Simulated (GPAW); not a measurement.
## Near-edge structure at the Ti K edge of rock-salt (TiN)₁₋ₓ(TiC)ₓ at x = 0.875

Aim: the Ti K edge in rock-salt (TiN)₁₋ₓ(TiC)ₓ at x = 0.875, one member of a composition series.

Main program and level: GPAW 26.7.0; X-ray absorption from dipole matrix elements to empty bands, plane-wave PAW LDA.

### Step 1. Set-up

The cell holds 16 atoms: 8 Ti, 7 C and 1 N. Cell: a = 6.105 Å, b = 6.105 Å, c = 6.105 Å, α = 60.0°, β = 60.0°, γ = 60.0°. 16-atom rock-salt cell, 7 of 8 N sites taken by C at random, lattice constants typed for the ends and interpolated (Vegard).

### Step 2. Relaxation

Bond lengths around the absorber set the edge shape, so the atoms are relaxed before any spectrum.

Contents of relax.py:

```python
import numpy as np
from ase import Atoms
from ase.parallel import parprint, paropen
from gpaw import GPAW, PW, FermiDirac, Mixer, MixerDif, setup_paths
from ase.optimize import BFGS

atoms = Atoms('TiCTiNTiCTiCTiCTiCTiCTiC',
    cell=[[0, 4.317, 4.317],
     [4.317, 0, 4.317],
     [4.317, 4.317, 0]],
    scaled_positions=[[0.998847, 0.999187, 0.999949],
     [0.746882, 0.247726, 0.249943],
     [0.999783, 0.997355, 0.496377],
     [0.749896, 0.249323, 0.748974],
     [0.997239, 0.501616, 0.000115],
     [0.747907, 0.752204, 0.251628],
     [0.996541, 0.501873, 0.496773],
     [0.749015, 0.748282, 0.74978],
     [0.502469, 0.001739, 0.002722],
     [0.251789, 0.251133, 0.250509],
     [0.499599, 0.997523, 0.500112],
     [0.248286, 0.249166, 0.748337],
     [0.497187, 0.497485, 0.995289],
     [0.250415, 0.750032, 0.252521],
     [0.497505, 0.500124, 0.498597],
     [0.2483, 0.750518, 0.75042]],
    pbc=True)
atoms.calc = GPAW(legacy_gpaw=True, mode=PW(500, force_complex_dtype=True), xc='LDA', setups={},
    kpts={'size': (5, 5, 5), 'gamma': True}, occupations=FermiDirac(0.08),
    charge=0, mixer=Mixer(0.1, 5, 50), maxiter=150,
    convergence={'density': 0.0001, 'eigenstates': 1e-6}, txt='relax.txt')
steps = []
opt = BFGS(atoms, logfile='-')
opt.attach(lambda: steps.append([atoms.get_potential_energy(), float(np.linalg.norm(atoms.get_forces(), axis=1).max())]))
done = opt.run(fmax=0.05, steps=30)
out = dict(done=bool(done), steps=steps, frac=atoms.get_scaled_positions().tolist())
import json
with paropen('out.json', 'w') as f:
    json.dump(out, f)
```

Run with:

```sh
OMP_NUM_THREADS=1 mpirun -n 4 gpaw python relax.py
```

Numbers of over 12 decimals in the logs are rounded to 6 here.

The program printed:

```text
Input parameters:
  convergence: {density: 0.0001,
                eigenstates: 1e-06}
  kpts: {gamma: True,
         size: (5, 5, 5)}
  maxiter: 150
  mixer: {backend: pulay,
          beta: 0.1,
          method: separate,
          nmaxold: 5,
          weight: 50}
  mode: {ecut: 500.0,
         force_complex_dtype: True,
         name: pw}
  occupations: {fixmagmom: False,
                name: fermi-dirac,
[...]
Fermi level: 10.23715

No gap
No difference between direct/indirect transitions

Forces in eV/Ang:
[...]
14 Ti    0.00889    0.02222    0.01839
 15 C     0.02111    0.01938    0.04056
Step     Time          Energy          fmax
BFGS:    0 02:26:24     -155.934543        0.759435
BFGS:    1 02:27:35     -155.968346        0.528046
BFGS:    2 02:29:10     -155.998073        0.180673
BFGS:    3 02:30:04     -156.000647        0.157354
BFGS:    4 02:31:14     -156.002914        0.049658
[key lines of the parts left out:]
Converged after 8 iterations.
Dipole moment: (0.324653, 0.810958, 0.614014) |e|*Ang
Free energy:   -156.002914
```

Elapsed: 9 min, on 4 MPI ranks of Arm Neoverse V1, shared host; peak memory 0.48 GiB; 36 min of CPU time.

In 4 steps the energy fell by 68 meV (energies extrapolated to zero smearing) and the largest force to 0.050 eV/Å. Atom 13 (Ti; the text counts from 1, the script from 0) is among those that moved most, by 0.04 Å.

### Step 3. Ground state of the crystal

A plain self-consistent run shows whether there is a gap, which decides the set-up of the core-hole run.

Contents of scf.py:

```python
import numpy as np
from ase import Atoms
from ase.parallel import parprint, paropen
from gpaw import GPAW, PW, FermiDirac, Mixer, MixerDif, setup_paths
from gpaw.test import gen
setup_paths.insert(0, '.')
gen('Ti', name='nch1s', xcname='LDA', corehole=(1, 0, 0), write_xml=True)
from gpaw.mpi import world
world.barrier()

atoms = Atoms('TiCTiNTiCTiCTiCTiCTiCTiC',
    cell=[[0, 4.317, 4.317],
     [4.317, 0, 4.317],
     [4.317, 4.317, 0]],
    scaled_positions=[[0.9991863, 0.9998353, 0.999471],
     [0.7489075, 0.2496377, 0.249391],
     [0.998887, 0.9997678, 0.4997393],
     [0.748748, 0.2497268, 0.7494618],
     [0.9986474, 0.499805, 0.9994221],
     [0.7488679, 0.7496261, 0.2494382],
     [0.998635, 0.4993404, 0.4996603],
     [0.7490022, 0.7496951, 0.7494833],
     [0.4993856, 0.9998954, 0.9995477],
     [0.2487416, 0.2497578, 0.2492797],
     [0.498766, 0.9997112, 0.4997993],
     [0.2487464, 0.2498655, 0.7497026],
     [0.4989921, 0.4997135, 0.9994645],
     [0.248958, 0.7498139, 0.2492164],
     [0.49864, 0.4996313, 0.4994102],
     [0.2486004, 0.7494459, 0.7495008]],
    pbc=True)
atoms.calc = calc = GPAW(legacy_gpaw=True, mode=PW(500, force_complex_dtype=True), xc='LDA', setups={0: 'nch1s'},
    kpts={'size': (5, 5, 5), 'gamma': True}, occupations=FermiDirac(0.05),
    charge=0, mixer=Mixer(0.1, 5, 50), maxiter=150,
    convergence={'density': 0.0001, 'eigenstates': 1e-6}, txt='scf.txt')
energy = atoms.get_potential_energy() + calc.get_reference_energy()
ef = calc.get_fermi_level()
out = dict(energy=energy, fermi=ef, forces=atoms.get_forces().tolist())
parprint(f'all-electron energy {energy:.4f} eV, Fermi level {ef:.4f} eV')
ev = np.array([[calc.get_eigenvalues(k, s) for k in range(len(calc.get_ibz_k_points()))] for s in range(calc.get_number_of_spins())])
out['homo'], out['lumo'], out['counts'] = ev[ev < ef].max(), ev[ev > ef].min(), sorted(set((ev < ef).sum((0, 2)).tolist()))
out['filled'] = (ev[:, 0] < ef).sum(1).tolist()
import json
with paropen('out.json', 'w') as f:
    json.dump(out, f)
```

Run with:

```sh
OMP_NUM_THREADS=1 mpirun -n 4 gpaw python scf.py
```

The program printed:

```text
Input parameters:
  convergence: {density: 0.0001,
                eigenstates: 1e-06}
  kpts: {gamma: True,
         size: (5, 5, 5)}
  maxiter: 150
  mixer: {backend: pulay,
          beta: 0.1,
          method: separate,
          nmaxold: 5,
          weight: 50}
  mode: {ecut: 500.0,
         force_complex_dtype: True,
         name: pw}
  occupations: {fixmagmom: False,
                name: fermi-dirac,
                width: 0.05}
  setups: {0: nch1s}

Initialize ...

[... PAW data sets ...]

Reference energy: -193994.084677  # eV

Spin-paired calculation

[... convergence settings ...]
Symmetries present (total): 1
  [... symmetry matrices ...]

125 k-points: 5 x 5 x 5 Monkhorst-Pack grid
63 k-points in the irreducible part of the Brillouin zone
       k-points in crystal coordinates                weights
   0:     0.00000000    0.00000000    0.00000000          1/125
   1:     0.00000000    0.00000000    0.20000000          2/125
   2:     0.00000000    0.00000000    0.40000000          2/125
   3:     0.00000000    0.20000000   -0.40000000          2/125
   4:     0.00000000    0.20000000   -0.20000000          2/125
   5:     0.00000000    0.20000000    0.00000000          2/125
   6:     0.00000000    0.20000000    0.20000000          2/125
   7:     0.00000000    0.20000000    0.40000000          2/125
   8:     0.00000000    0.40000000   -0.40000000          2/125
   9:     0.00000000    0.40000000   -0.20000000          2/125
          ...
  62:     0.40000000    0.40000000    0.40000000          2/125

Wave functions: Plane wave expansion
  Cutoff energy: 500.000 eV
  Number of coefficients (min, max): 4015, 4098
  Pulay-stress correction: 0.000000 eV/Ang^3 (de/decut=0.000000)
  Using FFTW library
  Wavefunction extrapolation:
    Improved wavefunction reuse through dual PAW basis

Occupation numbers: Fermi-Dirac:
  width: 0.0500  # eV

Eigensolver
   Davidson(niter=2)

Densities:
  Coarse grid: 32*32*32 grid
  Fine grid: 64*64*64 grid
  Total Charge: 0.000000

Density mixing:
  Method: separate
  Backend: pulay
  Linear mixing parameter: 0.1
  old densities: 5
  Width of damping distribution: 1.1
  Damping of long wavelength oscillations: 50

[... Hamiltonian set-up ...]
Number of atoms: 16
Number of atomic orbitals: 136
Number of bands in calculation: 82
Number of valence electrons: 129
Bands to converge: occupied

... initialized

Initializing position-dependent things.

Density initialized from atomic densities
Creating initial wave functions:
  82 bands from LCAO basis set

                           Ti
                    Ti
                      Ti

               Ti   C     Ti
              C    Ti
               N    Ti
        C     Ti   C

            C
              C
       C

Atomic positions and initial magnetic moments

Positions:
   0 Ti     8.631005    8.628204    8.629776    ( 0.0000,  0.0000,  0.0000)
   1 C      2.154307    4.309655    4.310720    ( 0.0000,  0.0000,  0.0000)
   2 Ti     6.473372    6.469570    8.628193    ( 0.0000,  0.0000,  0.0000)
   3 N      4.313497    6.467772    4.310416    ( 0.0000,  0.0000,  0.0000)
   4 Ti     6.472163    8.625666    6.468819    ( 0.0000,  0.0000,  0.0000)
   5 C      4.312961    4.309687    6.468999    ( 0.0000,  0.0000,  0.0000)
   6 Ti     4.312686    6.468141    6.466760    ( 0.0000,  0.0000,  0.0000)
[...]
13 C      4.312814    2.150619    4.311698    ( 0.0000,  0.0000,  0.0000)
  14 Ti     4.312862    4.308583    4.309537    ( 0.0000,  0.0000,  0.0000)
  15 C      6.470953    4.308803    4.308566    ( 0.0000,  0.0000,  0.0000)

Unit cell:
           periodic     x           y           z      points  spacing
  1. axis:    yes    0.000000    4.317000    4.317000    32     0.1558
  2. axis:    yes    4.317000    0.000000    4.317000    32     0.1558
  3. axis:    yes    4.317000    4.317000    0.000000    32     0.1558

  Lengths:   6.105160   6.105160   6.105160
  Angles:   60.000000  60.000000  60.000000

Effective grid spacing dv^(1/3) = 0.1700

iter:   1  -174.613902
iter:   2  -161.988451   -0.27  -0.90
iter:   3  -155.044039   +0.55  -1.04
iter:   4  -155.880345   -0.24  -1.62
iter:   5  -156.214491   -0.74  -1.60
iter:   6  -156.374714   -1.26  -1.60
iter:   7  -157.223335   -0.96  -1.83
iter:   8  -157.156167   -1.52  -1.64
iter:   9  -156.678764   -2.41  -1.62
iter:  10  -155.842777   -0.75  -1.68
iter:  11  -155.991651   -1.08  -2.27
iter:  12  -155.996803   -2.38  -2.30
iter:  13  -155.978365c  -3.09  -2.38
iter:  14  -155.977831c  -2.04  -2.52
iter:  15  -155.973192c  -3.13  -2.89
iter:  16  -155.976957c  -2.75  -3.04
iter:  17  -155.973542c  -2.90  -2.83
iter:  18  -155.971547c  -4.13  -3.12
iter:  19  -155.971574c  -4.78  -3.73
iter:  20  -155.971622c  -4.43  -3.74
iter:  21  -155.971543c  -5.07  -3.78
iter:  22  -155.971546c  -5.46  -4.26c
iter:  23  -155.971551c  -5.11  -4.08c
iter:  24  -155.971532c  -6.55c -4.23c

Converged after 24 iterations.

Dipole moment: (0.324761, 0.811478, 0.614021) |e|*Ang

Energy contributions relative to reference atoms: (reference = -193994.084677)

Kinetic:       +116.670901
Potential:     -126.582558
External:        +0.000000
XC:            -146.090998
Entropy (-ST):   -0.024130
Local:           +0.043188
SIC:             +0.000000
--------------------------
Free energy:   -155.983597
Extrapolated:  -155.971532

Showing only first 2 kpts
 Kpt  Band  Eigenvalues  Occupancy
  0    62     10.05493    1.93830
  0    63     10.05497    1.93826
  0    64     10.63498    0.00058
  0    65     10.63502    0.00057

  1    62      9.97925    1.98609
  1    63      9.97967    1.98597
  1    64     10.00615    1.97629
  1    65     10.27408    0.56352

Fermi level: 10.22730

No gap
No difference between direct/indirect transitions

Forces in eV/Ang:
  0 Ti   -0.00576   -0.01425   -0.03271
  1 C     0.01149    0.00227   -0.00897
  2 Ti   -0.01417   -0.01956   -0.00675
  3 N     0.00050    0.01244    0.01123
  4 Ti   -0.00057    0.01857    0.00910
  5 C     0.01967    0.00923    0.00495
  6 Ti    0.00861   -0.01270    0.01796
[...]
13 C     0.00934    0.01360   -0.01289
 14 Ti    0.01086    0.01726    0.01651
 15 C     0.01863    0.01701    0.03985
Scalar-relativistic atomic LDA calculation for Ti (Titanium, Z=22)
Core hole in 1s state (1s occupation: 2.0)
600 radial gridpoints.
|------------------------------------------------|
|------------------------------------------------|
[... the atom generator's iteration count ...]

Energy contributions:
-------------------------
Kinetic:     +858.169401
XC:           -40.035523
Potential:  -1669.760805
-------------------------
Total:       -851.626927

state      eigenvalue         ekin         rmax
-----------------------------------------------
1s^2.0 :  -178.412898   235.142209        0.046
2s^2.0 :   -19.674824    40.676506        0.270
2p^6.0 :   -16.315972    39.591103        0.219
3s^2.0 :    -2.287902     8.427789        0.869
3p^6.0 :    -1.425558     7.161594        0.900
3d^2.0 :    -0.164024     3.704740        0.977
4s^2.0 :    -0.168799     0.875365        2.882
4p^0.0 :    -0.056429     0.465286        3.811
-----------------------------------------------
(units: Bohr and Hartree)

Generating PAW setup
Kinetic energy of the core from tauc = 793.509929
Cutoffs:
rc(s)=2.400
rc(p)=2.000
rc(d)=2.000
rc(vbar)=1.800
rc(comp)=2.300
rc(nct)=2.400

Kinetic energy of the core states: 789.184048
Charge: 0.0
Core electrons: 10.0
Valence electrons: 12.0
Pseudo-core charge: 0.000001
Shape function alpha=1.890
Pseudo-electron charge 6.382666
state    eigenvalue         norm
--------------------------------
3s(2) :    -2.287902     0.302066
4s(2) :    -0.168799     0.990650
3p(6) :    -1.425558     0.436626
4p(0) :    -0.056429     0.981035
3d(2) :    -0.164024     0.588737
*d    :     0.835976
--------------------------------

Diagonalizing with gridspacing h=0.050

state   all-electron     PAW
-------------------------------
3s:      -2.287902    -2.288205
3p:      -1.425558    -1.426242
3d:      -0.164024    -0.164519
*f:                    0.065395
-------------------------------
all-electron energy -194150.0562 eV, Fermi level 10.2273 eV
```

Elapsed: 4 min, on 4 MPI ranks; peak memory 0.49 GiB.

The mesh shows no gap, so the system is treated as a metal and the core electron is put at the Fermi level (neutral cell).

### Step 4. Cell without a hole, the energy reference

The photon energy needs a difference of total energies, so the cell and mesh of the coming hole run are first run without a hole.

Edit scf.py of step 3 so:

```diff
@@ -32,3 +32,3 @@
 atoms.calc = calc = GPAW(legacy_gpaw=True, mode=PW(500, force_complex_dtype=True), xc='LDA', setups={0: 'nch1s'},
-    kpts={'size': (5, 5, 5), 'gamma': True}, occupations=FermiDirac(0.05),
+    kpts={'size': (5, 5, 5), 'gamma': True}, occupations=FermiDirac(0.1),
     charge=0, mixer=Mixer(0.1, 5, 50), maxiter=150,
```

The program printed:

```text
Input parameters:
  convergence: {density: 0.0001,
                eigenstates: 1e-06}
  kpts: {gamma: True,
         size: (5, 5, 5)}
  maxiter: 150
  mixer: {backend: pulay,
          beta: 0.1,
          method: separate,
          nmaxold: 5,
          weight: 50}
  mode: {ecut: 500.0,
         force_complex_dtype: True,
         name: pw}
  occupations: {fixmagmom: False,
                name: fermi-dirac,
[...]
4s(2) :    -0.168799     0.990650
3p(6) :    -1.425558     0.436626
4p(0) :    -0.056429     0.981035
3d(2) :    -0.164024     0.588737
*d    :     0.835976
--------------------------------

Diagonalizing with gridspacing h=0.050

state   all-electron     PAW
-------------------------------
3s:      -2.287902    -2.288205
3p:      -1.425558    -1.426242
3d:      -0.164024    -0.164519
*f:                    0.065395
-------------------------------
all-electron energy -194150.0555 eV, Fermi level 10.2417 eV
[key lines of the parts left out:]
Converged after 20 iterations.
Dipole moment: (0.324705, 0.810983, 0.613917) |e|*Ang
Free energy:   -156.020945
Fermi level: 10.24171
```

It took 3.5 min on 4 MPI ranks; peak memory 0.48 GiB; 14 min of CPU time.

Reference energy: -194150.055 eV with the cores included.

(Part 1 of 3 ends here.)

[Banner, clock and machine lines of the logs are left out without a mark of their own.]

[Logs are printed without paths, hosts, clocks, repeated set-up lines and the standing remarks that a program may print on its own settings, such as how far it seeks lower states.]

[Hosts, paths, dates, database ids (printed as entryN), source tags and the programs' standing remarks are cut or masked in the printed files.]

[Lists of maxima count a maximum above −3 eV only where it reaches 4 % of the highest in the window and stands out from its surroundings by 2 % of it (1.5 % where it reaches 55 %); shoulders and weaker maxima are passed over, and of the rest the first, up to two pre-edge ones and the few strongest are named.]
